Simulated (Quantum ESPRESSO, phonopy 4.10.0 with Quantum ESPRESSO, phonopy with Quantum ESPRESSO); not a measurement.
# WSe2, 1 layer: zone-centre modes from displaced atoms

Is this structure of WSe2, 1 layer stable at the zone centre?

Main program and level: Quantum ESPRESSO 7.5; DFT PBEsol+D3, plane waves, GBRV ultrasoft pseudopotentials (first level).

### Step 1. Starting point

The cell holds 3 atoms: 1 W and 2 Se. Its edges and angles: a = 3.280 Å, b = 3.280 Å, c = 18.360 Å, α = 90.0°, β = 90.0°, γ = 120.0°. Vacuum lies along c.

### Step 2. Relaxing the cell, Quantum ESPRESSO PBEsol+D3

A level has its own equilibrium cell, which is sought here; levels that aren't relaxed below take the first one's cell. Plane waves with GBRV ultrasoft potentials: the basis doesn't move with the atoms and converges with the cutoff.

File relax.py:

```python
import os
import numpy as np
from ase.io import read, write
from ase.calculators.espresso import Espresso, EspressoProfile
from ase.constraints import FixSymmetry
from ase.optimize import BFGS
from ase.filters import FrechetCellFilter

def calculator(label):
    return Espresso(profile=EspressoProfile(command='mpirun -n 4 pw.x -nk 4', pseudo_dir=os.path.abspath('pseudo')), directory=label,
                    pseudopotentials={'W': 'W.upf', 'Se': 'Se.upf'}, kpts=(9, 9, 1),
                    input_data=dict(ecutwfc=54.0, ecutrho=324.0, occupations='smearing', smearing='gaussian', degauss=0.002, conv_thr=1e-10,
                                    mixing_beta=0.7, electron_maxstep=200, tprnfor=True, tstress=True, vdw_corr='dft-d3', dftd3_version=3))

atoms = read('POSCAR')
atoms.set_constraint(FixSymmetry(atoms, symprec=1e-3))
atoms.calc = calculator('relax')
opt = BFGS(FrechetCellFilter(atoms, mask=[1, 1, 0, 0, 0, 1]), trajectory='relax.traj')
if not opt.run(fmax=0.002, steps=80):
    raise RuntimeError('relaxation not converged')
print('cell', atoms.cell.cellpar().round(4), 'volume per atom', round(atoms.get_volume() / len(atoms), 4))
```

File POSCAR:

```
W  Se
 1.0000000000000000
     1.6399999999999999   -2.8405633244129582    0.0000000000000000
     1.6399999999999999    2.8405633244129582    0.0000000000000000
     0.0000000000000000    0.0000000000000000   18.3599999999999994
 W   Se 
   1   2
Direct
  0.3333333333333333  0.6666666666666666  0.5000000000000000
  0.6666666666666666  0.3333333333333333  0.5915032679738562
  0.6666666666666666  0.3333333333333333  0.4084967320261438
```

Command:

```bash
> python relax.py
```

The program printed:

```text
[clock times left out]
Step          Energy          fmax
BFGS:    0    -3344.512164        0.331713
BFGS:    1    -3344.515972        0.249044
BFGS:    2    -3344.519819        0.076997
BFGS:    3    -3344.520012        0.068794
BFGS:    4    -3344.520630        0.000515
cell [  3.2531   3.2531  18.36    90.      90.     120.    ] volume per atom 56.0889
```

Wall time 1.7 min (4 MPI ranks of Arm Neoverse V1, shared host); 6.8 min of CPU time.

Step by step:

```csv
step,energy less that of the first step (eV),largest force (eV/Å),volume (Å³)
1,0.0000,0.2215,171.06
2,-0.0038,0.1316,170.52
3,-0.0077,0.0770,169.14
4,-0.0078,0.0688,169.02
5,-0.0085,0.0003,168.27
```

```csv
cell as run,before,after,change
a (Å),3.280,3.253,-0.8 %
b (Å),3.280,3.253,-0.8 %
```

The relaxed structure:

```xyz
3
Lattice="1.6265 -2.8173 0.0000 1.6265 2.8173 0.0000 0.0000 0.0000 18.3600" Properties=species:S:1:pos:R:3
W     1.6265    0.9391    9.1800
Se    1.6265   -0.9391   10.8578
Se    1.6265   -0.9391    7.5022
```

Worked out from the results:

```yaml
area_per_atom: 3.055 Å²
```

The cutoff is raised for this step, since the stress converges more slowly than the forces and a low one would shrink the cell.

### Step 3. Forces on displaced atoms, Quantum ESPRESSO PBEsol+D3 (own cell)

At the zone centre all cells move alike, so single atoms of the unit cell are moved, by 0.02 Å along the few directions that symmetry leaves unlike. In this tall cell the chosen directions point almost along c, so the in-plane shifts are only some thousandths of an Å and the in-plane and shear modes carry more noise.

File forces.py:

```python
import os
import numpy as np
from ase.io import read, write
from ase.calculators.espresso import Espresso, EspressoProfile
from glob import glob

def calculator(label):
    return Espresso(profile=EspressoProfile(command='mpirun -n 4 pw.x -nk 4', pseudo_dir=os.path.abspath('pseudo')), directory=label,
                    pseudopotentials={'W': 'W.upf', 'Se': 'Se.upf'}, kpts=(9, 9, 1),
                    input_data=dict(ecutwfc=40.0, ecutrho=240.0, occupations='smearing', smearing='gaussian', degauss=0.002, conv_thr=1e-10,
                                    mixing_beta=0.7, electron_maxstep=200, tprnfor=True, tstress=False, vdw_corr='dft-d3', dftd3_version=3))

forces = []
for name in sorted(glob('POSCAR-*')):
    atoms = read(name, format='vasp')
    atoms.calc = calculator(name.replace('POSCAR', 'disp'))
    forces.append(atoms.get_forces())
    print(name, 'energy', round(atoms.get_potential_energy(), 6), 'eV  largest force', round(float(abs(forces[-1]).max()), 5), 'eV/A', flush=True)
np.save('forces.npy', np.array(forces))
```

File POSCAR:

```
W  Se
 1.0000000000000000
     1.6265493994744167   -2.8172662009103364    0.0000000000000000
     1.6265493994744167    2.8172662009103364    0.0000000000000000
     0.0000000000000000    0.0000000000000000   18.3599999999999959
 W   Se 
   1   2
Direct
  0.3333333333333333  0.6666666666666666  0.5000000000000000
  0.6666666666666667  0.3333333333333333  0.5913845999999999
  0.6666666666666667  0.3333333333333333  0.4086154000000000
```

File displace.py:

```python
import phonopy
from phonopy.interface.calculator import read_crystal_structure, write_supercells_with_displacements

cell, info = read_crystal_structure('POSCAR', interface_mode='vasp')
ph = phonopy.Phonopy(cell, supercell_matrix=[1, 1, 1], primitive_matrix='P')
ph.generate_displacements(distance=0.02)
write_supercells_with_displacements('vasp', ph.supercell, ph.supercells_with_displacements)
ph.save('phonopy_disp.yaml')
print(len(ph.supercells_with_displacements), 'displaced supercells of', len(ph.supercell), 'atoms')
```

Command:

```bash
> python displace.py
> python forces.py
```

The program printed:

```text
POSCAR-001 energy -3344.43766 eV  largest force 0.59916 eV/A
POSCAR-002 energy -3344.440574 eV  largest force 0.3137 eV/A
POSCAR-003 energy -3344.440214 eV  largest force 0.34185 eV/A
```

It took 75 s on 4 MPI ranks.

The largest force components lie between 0.31 and 0.60 eV/Å. The forces are taken at 40 Ry, well under the cutoff of the relaxation, so they carry a larger basis error.

### Step 4. Force constants by phonopy, Quantum ESPRESSO PBEsol+D3 (own cell)

Forces over shifts give the constants, symmetry fills in the rest, and the drift of the forces is removed so that the acoustic modes vanish at Γ.

File phonons.py:

```python
import numpy as np
import phonopy

ph = phonopy.load('phonopy_disp.yaml', produce_fc=False, is_nac=False)
f = np.load('forces.npy')
ph.forces = f - f.mean(axis=1, keepdims=True)
ph.produce_force_constants()
ph.symmetrize_force_constants()
ph.run_qpoints([[0, 0, 0]])
print('THz', np.round(ph.qpoints.frequencies[0], 3))
ph.set_irreps([0, 0, 0], degeneracy_tolerance=0.05)
ph.show_irreps()
```

Command:

```bash
> python phonons.py
```

The program printed:

```text
THz [-0.    -0.     0.     5.249  5.249  7.479  7.493  7.493  9.356]

-------------------------------
  Irreducible representations
-------------------------------
q-point: [0. 0. 0.]
Point group: -6m2
Point group at q-point: -6m2

Original rotation matrices:

     1         2         3         4         5         6
 --------  --------  --------  --------  --------  --------
  1  0  0  -1  1  0   0 -1  0   1  0  0  -1  1  0   0 -1  0
  0  1  0  -1  0  0   1 -1  0   0  1  0  -1  0  0   1 -1  0
  0  0  1   0  0 -1   0  0  1   0  0 -1   0  0  1   0  0 -1

     7         8         9        10        11        12
 --------  --------  --------  --------  --------  --------
  0 -1  0   1  0  0  -1  1  0   0 -1  0   1  0  0  -1  1  0
 -1  0  0   1 -1  0   0  1  0  -1  0  0   1 -1  0   0  1  0
  0  0 -1   0  0  1   0  0 -1   0  0  1   0  0 -1   0  0  1

Transformation matrix:

 1.000 -0.000  0.000
-0.000  1.000  0.000
 0.000  0.000  1.000

Rotation matrices after transformation matrix:

     E        S3        C3        sgh       C3        S3
 --------  --------  --------  --------  --------  --------
  1  0  0  -1  1  0   0 -1  0   1  0  0  -1  1  0   0 -1  0
  0  1  0  -1  0  0   1 -1  0   0  1  0  -1  0  0   1 -1  0
  0  0  1   0  0 -1   0  0  1   0  0 -1   0  0  1   0  0 -1

    C'2       sgv       C'2       sgv       C'2       sgv
 --------  --------  --------  --------  --------  --------
  0 -1  0   1  0  0  -1  1  0   0 -1  0   1  0  0  -1  1  0
 -1  0  0   1 -1  0   0  1  0  -1  0  0   1 -1  0   0  1  0
  0  0 -1   0  0  1   0  0 -1   0  0  1   0  0 -1   0  0  1

Character table:

  1 (  -0.000): Not found. Try adjusting tolerance value in IRREPS.
    ( 3,   0.0) ( 2, 180.0) ( 0,   0.0) ( 1,   0.0) ( 0,   0.0) ( 2, 180.0)
    ( 1, 180.0) ( 1,   0.0) ( 1, 180.0) ( 1,   0.0) ( 1, 180.0) ( 1,   0.0)

  4 (   5.249): E''
    ( 2,   0.0) ( 1,   0.0) ( 1, 180.0) ( 2, 180.0) ( 1, 180.0) ( 1,   0.0)
    ( 0,   0.0) ( 0,   0.0) ( 0,   0.0) ( 0,   0.0) ( 0,   0.0) ( 0,   0.0)

  6 (   7.479): Not found. Try adjusting tolerance value in IRREPS.
    ( 3,   0.0) ( 0,   0.0) ( 0,   0.0) ( 3,   0.0) ( 0,   0.0) ( 0,   0.0)
    ( 1,   0.0) ( 1,   0.0) ( 1,   0.0) ( 1,   0.0) ( 1,   0.0) ( 1,   0.0)

  9 (   9.356): A2''
    ( 1,   0.0) ( 1, 180.0) ( 1,   0.0) ( 1, 180.0) ( 1,   0.0) ( 1, 180.0)
    ( 1, 180.0) ( 1,   0.0) ( 1, 180.0) ( 1,   0.0) ( 1, 180.0) ( 1,   0.0)
```

Numbers from this step:

| Quantity | Value |
| --- | --- |
| highest optical zone-centre mode (no LO-TO term) | 312.1 cm⁻¹ |
| lowest optical zone-centre mode | 175.1 cm⁻¹ |

No LO-TO term; unit eigenvectors of the mass-weighted matrix. Modes at Γ, with each element's share of the kinetic energy:

```csv
mode,frequency (cm⁻¹),W %,Se %
1,0.0,54,46
2,0.0,54,46
3,0.0,54,46
4,175.1,0,100
5,175.1,0,100
6,249.5,0,100
7,249.9,46,54
8,249.9,46,54
9,312.1,46,54
```

Displacements in mode 5 (175.1 cm⁻¹), the largest set to 1:
```
W1   0.00  0.00  0.00
Se2 -1.00  0.16  0.00
Se3  1.00 -0.16  0.00
```

Displacements in mode 9 (312.1 cm⁻¹), the largest set to 1:
```
W1   0.00  0.00  0.86
Se2  0.00  0.00 -1.00
Se3  0.00  0.00 -1.00
```

The lowest optical mode at Γ lies at 175 cm⁻¹.

### Step 5. Relaxing the cell, Quantum ESPRESSO LDA

A level has its own equilibrium cell, which is sought here; levels that aren't relaxed below take the first one's cell. Plane waves with JTH PAW potentials: the basis doesn't move with the atoms and converges with the cutoff.

The potential files change with the level, under the same file names as before.

This step: DFT LDA, scalar-relativistic, plane waves, JTH PAW pseudopotentials (Quantum ESPRESSO 7.5).

Changes to relax.py since step 2:

```diff
@@ -11,4 +11,4 @@
                     pseudopotentials={'W': 'W.upf', 'Se': 'Se.upf'}, kpts=(9, 9, 1),
-                    input_data=dict(ecutwfc=54.0, ecutrho=324.0, occupations='smearing', smearing='gaussian', degauss=0.002, conv_thr=1e-10,
-                                    mixing_beta=0.7, electron_maxstep=200, tprnfor=True, tstress=True, vdw_corr='dft-d3', dftd3_version=3))
+                    input_data=dict(ecutwfc=54.0, ecutrho=270.0, occupations='smearing', smearing='gaussian', degauss=0.002, conv_thr=1e-10,
+                                    mixing_beta=0.7, electron_maxstep=200, tprnfor=True, tstress=True))
```

POSCAR is that of step 3.

Command:

```bash
> python relax.py
```

The program printed:

```text
[clock times left out]
Step          Energy          fmax
BFGS:    0   -15067.221981        0.250954
BFGS:    1   -15067.224010        0.171773
BFGS:    2   -15067.225622        0.018567
BFGS:    3   -15067.225626        0.014570
BFGS:    4   -15067.225641        0.007323
BFGS:    5   -15067.225645        0.002566
BFGS:    6   -15067.225646        0.000205
cell [  3.2488   3.2488  18.36    90.      90.     120.    ] volume per atom 55.9405
```

Wall time 82 s (4 MPI ranks).

Step by step:

```csv
step,energy less that of the first step (eV),largest force (eV/Å),volume (Å³)
1,0.0000,0.2510,168.27
2,-0.0020,0.1718,168.03
3,-0.0036,0.0056,167.59
4,-0.0036,0.0079,167.62
5,-0.0037,0.0073,167.79
6,-0.0037,0.0026,167.82
7,-0.0037,0.0002,167.82
```

```csv
cell as run,before,after,change
a (Å),3.253,3.249,-0.1 %
b (Å),3.253,3.249,-0.1 %
```

The atoms that moved most (Å, along periodic axes as changes of fractional coordinates times the final cell, across vacuum about the mean position):

```csv
atom,dx,dy,dz,length
Se2,0.000,0.000,-0.012,0.012
Se3,0.000,0.000,0.012,0.012
```

The relaxed structure:

```cif
data_structure
_symmetry_space_group_name_H-M 'P 1'
_symmetry_Int_Tables_number 1
_cell_length_a 3.2488
_cell_length_b 3.2488
_cell_length_c 18.3600
_cell_angle_alpha 90.000
_cell_angle_beta 90.000
_cell_angle_gamma 120.000
_cell_volume 167.82
loop_
_atom_site_label
_atom_site_type_symbol
_atom_site_fract_x
_atom_site_fract_y
_atom_site_fract_z
_atom_site_occupancy
W1 W 0.33333 0.66667 0.50000 1
Se2 Se 0.66667 0.33333 0.59072 1
Se3 Se 0.66667 0.33333 0.40928 1
```

Numbers from this step:

* area per atom: 3.047 Å²

The cutoff is raised for this step, since the stress converges more slowly than the forces and a low one would shrink the cell.

### Step 6. Forces on displaced atoms, Quantum ESPRESSO LDA (own cell)

In this tall cell the chosen directions point almost along c, so the in-plane shifts are only some thousandths of an Å and the in-plane and shear modes carry more noise.

Changes to forces.py since step 3:

```diff
@@ -9,4 +9,4 @@
                     pseudopotentials={'W': 'W.upf', 'Se': 'Se.upf'}, kpts=(9, 9, 1),
-                    input_data=dict(ecutwfc=40.0, ecutrho=240.0, occupations='smearing', smearing='gaussian', degauss=0.002, conv_thr=1e-10,
-                                    mixing_beta=0.7, electron_maxstep=200, tprnfor=True, tstress=False, vdw_corr='dft-d3', dftd3_version=3))
+                    input_data=dict(ecutwfc=40.0, ecutrho=200.0, occupations='smearing', smearing='gaussian', degauss=0.002, conv_thr=1e-10,
+                                    mixing_beta=0.7, electron_maxstep=200, tprnfor=True, tstress=False))
```

File POSCAR:

```
W  Se
 1.0000000000000000
     1.6243969108376206   -2.8135379812286905    0.0000000000000000
     1.6243969108376199    2.8135379812286900    0.0000000000000000
     0.0000000000000000    0.0000000000000000   18.3599999999999959
 W   Se 
   1   2
Direct
  0.3333333333333333  0.6666666666666666  0.5000000000000000
  0.6666666666666666  0.3333333333333333  0.5907189000000000
  0.6666666666666666  0.3333333333333333  0.4092811000000000
```

displace.py is that of step 3.

Command:

```bash
> python displace.py
> python forces.py
```

The program printed:

```text
POSCAR-001 energy -15067.199642 eV  largest force 0.60152 eV/A
POSCAR-002 energy -15067.202406 eV  largest force 0.32364 eV/A
POSCAR-003 energy -15067.202296 eV  largest force 0.33989 eV/A
```

The job ended after 51 s (4 MPI ranks).

The largest force components lie between 0.32 and 0.60 eV/Å. The forces are taken at 40 Ry, well under the cutoff of the relaxation, so they carry a larger basis error.

### Step 7. Force constants by phonopy, Quantum ESPRESSO LDA (own cell)

phonons.py is that of step 4.

Command:

```bash
> python phonons.py
```

The program printed:

```text
THz [-0.     0.     0.     5.28   5.28   7.525  7.525  7.553  9.373]

-------------------------------
  Irreducible representations
-------------------------------
q-point: [0. 0. 0.]
Point group: -6m2
Point group at q-point: -6m2

Original rotation matrices:

     1         2         3         4         5         6
 --------  --------  --------  --------  --------  --------
  1  0  0  -1  1  0   0 -1  0   1  0  0  -1  1  0   0 -1  0
  0  1  0  -1  0  0   1 -1  0   0  1  0  -1  0  0   1 -1  0
  0  0  1   0  0 -1   0  0  1   0  0 -1   0  0  1   0  0 -1

     7         8         9        10        11        12
 --------  --------  --------  --------  --------  --------
  0 -1  0   1  0  0  -1  1  0   0 -1  0   1  0  0  -1  1  0
 -1  0  0   1 -1  0   0  1  0  -1  0  0   1 -1  0   0  1  0
  0  0 -1   0  0  1   0  0 -1   0  0  1   0  0 -1   0  0  1

Transformation matrix:

 1.000  0.000  0.000
 0.000  1.000  0.000
 0.000  0.000  1.000

Rotation matrices after transformation matrix:

     E        S3        C3        sgh       C3        S3
 --------  --------  --------  --------  --------  --------
  1  0  0  -1  1  0   0 -1  0   1  0  0  -1  1  0   0 -1  0
  0  1  0  -1  0  0   1 -1  0   0  1  0  -1  0  0   1 -1  0
  0  0  1   0  0 -1   0  0  1   0  0 -1   0  0  1   0  0 -1

    C'2       sgv       C'2       sgv       C'2       sgv
 --------  --------  --------  --------  --------  --------
  0 -1  0   1  0  0  -1  1  0   0 -1  0   1  0  0  -1  1  0
 -1  0  0   1 -1  0   0  1  0  -1  0  0   1 -1  0   0  1  0
  0  0 -1   0  0  1   0  0 -1   0  0  1   0  0 -1   0  0  1

Character table:

  1 (  -0.000): Not found. Try adjusting tolerance value in IRREPS.
    ( 3,   0.0) ( 2, 180.0) ( 0,   0.0) ( 1,   0.0) ( 0,   0.0) ( 2, 180.0)
    ( 1, 180.0) ( 1,   0.0) ( 1, 180.0) ( 1,   0.0) ( 1, 180.0) ( 1,   0.0)

  4 (   5.280): E''
    ( 2,   0.0) ( 1,   0.0) ( 1, 180.0) ( 2, 180.0) ( 1, 180.0) ( 1,   0.0)
    ( 0,   0.0) ( 0,   0.0) ( 0,   0.0) ( 0,   0.0) ( 0,   0.0) ( 0,   0.0)

  6 (   7.525): Not found. Try adjusting tolerance value in IRREPS.
    ( 3,   0.0) ( 0,   0.0) ( 0,   0.0) ( 3,   0.0) ( 0,   0.0) ( 0,   0.0)
    ( 1,   0.0) ( 1,   0.0) ( 1,   0.0) ( 1,   0.0) ( 1,   0.0) ( 1,   0.0)

  9 (   9.373): A2''
    ( 1,   0.0) ( 1, 180.0) ( 1,   0.0) ( 1, 180.0) ( 1,   0.0) ( 1, 180.0)
    ( 1, 180.0) ( 1,   0.0) ( 1, 180.0) ( 1,   0.0) ( 1, 180.0) ( 1,   0.0)
```

Numbers from this step:

```
highest optical zone-centre mode (no LO-TO term) : 312.7 cm⁻¹
lowest optical zone-centre mode                  : 176.1 cm⁻¹
```

No LO-TO term; unit eigenvectors of the mass-weighted matrix. The modes at Γ (shares of kinetic energy by element, %):

```csv
mode,frequency (cm⁻¹),W %,Se %
1,0.0,54,46
2,0.0,54,46
3,0.0,54,46
4,176.1,0,100
5,176.1,0,100
6,251.0,46,54
7,251.0,46,54
8,251.9,0,100
9,312.7,46,54
```

The highest optical mode goes from 312.1 cm⁻¹ in the first level to 312.7 cm⁻¹, in a cell 0.3 % smaller.

### Step 8. Side by side: Quantum ESPRESSO PBEsol+D3 GBRV ultrasoft 40 (own cell) and Quantum ESPRESSO LDA JTH PAW 40 (own cell)

Modes are matched by rank at each shared wavevector, so modes of unlike symmetry can be paired where their order differs.

Numbers from this step:

* root-mean-square difference: 1.29 cm⁻¹
* largest difference: 2 cm⁻¹

Mode numbers are those of the first run; the acoustic modes at Γ are left out. Frequencies side by side, by row:

```csv
q (reciprocal lattice),mode,Quantum ESPRESSO PBEsol+D3 GBRV ultrasoft 40 (own cell) (cm⁻¹),Quantum ESPRESSO LDA JTH PAW 40 (own cell) (cm⁻¹)
0 0 0,4,175.1,176.1
0 0 0,5,175.1,176.1
0 0 0,6,249.5,251
0 0 0,7,249.9,251
0 0 0,8,249.9,251.9
0 0 0,9,312.1,312.7
```

The largest difference on the solved modes is 2.0 cm⁻¹, 0.64 % of the first level's highest frequency.

### Step 9. All levels side by side

Results and cost are set side by side.

Optical modes at the zone centre, no LO-TO term; the CPU times of displaced-cell rows hold their relaxation where they had one. Levels:

```csv
level,volume (Å³/atom),highest (cm⁻¹),median (cm⁻¹),lowest optical (cm⁻¹),imaginary modes,CPU time (s)
Quantum ESPRESSO PBEsol+D3 GBRV ultrasoft 40 (own cell),56.09,312.1,249.7,175.1,0,702.9
Quantum ESPRESSO LDA JTH PAW 40 (own cell),55.94,312.7,251,176.1,0,525.9
```

The highest mode spans 312.1 to 312.7 cm⁻¹ over the rows.

### Step 10. Summary of results

```yaml
space_group_after_relaxation: P-6m2
highest_and_lowest_optical_mode_quantum_espresso_pbesol_d3_gbrv_ultrasoft_40_own_cell: 312 and 175 cm⁻¹
highest_and_lowest_optical_mode_quantum_espresso_lda_jth_paw_40_own_cell: 313 and 176 cm⁻¹
highest_optical_zone_centre_mode_no_lo_to_term_first_level: 312.1 cm⁻¹
```

**Reading.** With Quantum ESPRESSO PBEsol+D3 the optical modes of WSe2 at the zone centre run from 175 to 312 cm⁻¹, so it is stable at Γ. Each in its own relaxed cell, Quantum ESPRESSO LDA JTH PAW 40 misses Quantum ESPRESSO PBEsol+D3 GBRV ultrasoft 40 by 0.41 % of its highest frequency (root mean square). Where modes are paired by rank, a crossing of modes can hide larger changes than these shares show. No row of the table has an imaginary mode at the zone centre; other wavevectors were not solved. These are harmonic frequencies at zero temperature: anharmonic shifts and linewidths and thermal expansion are left out. Spin-orbit coupling is left out, which can matter for the heavy elements here. The sheet is repeated along c with vacuum between and no cut of the Coulomb interaction. The cell holds a single layer. Volumes include the vacuum, so their changes are changes of area.

[Host names and launcher messages were left out of these logs when they were recorded.]

[Logs are printed without paths, hosts, clocks, repeated set-up lines and the standing remarks that a program may print on its own settings, such as how far it seeks lower states.]

[Hosts, paths, dates, database ids (printed as entryN), source tags and the programs' standing remarks are cut or masked in the printed files.]
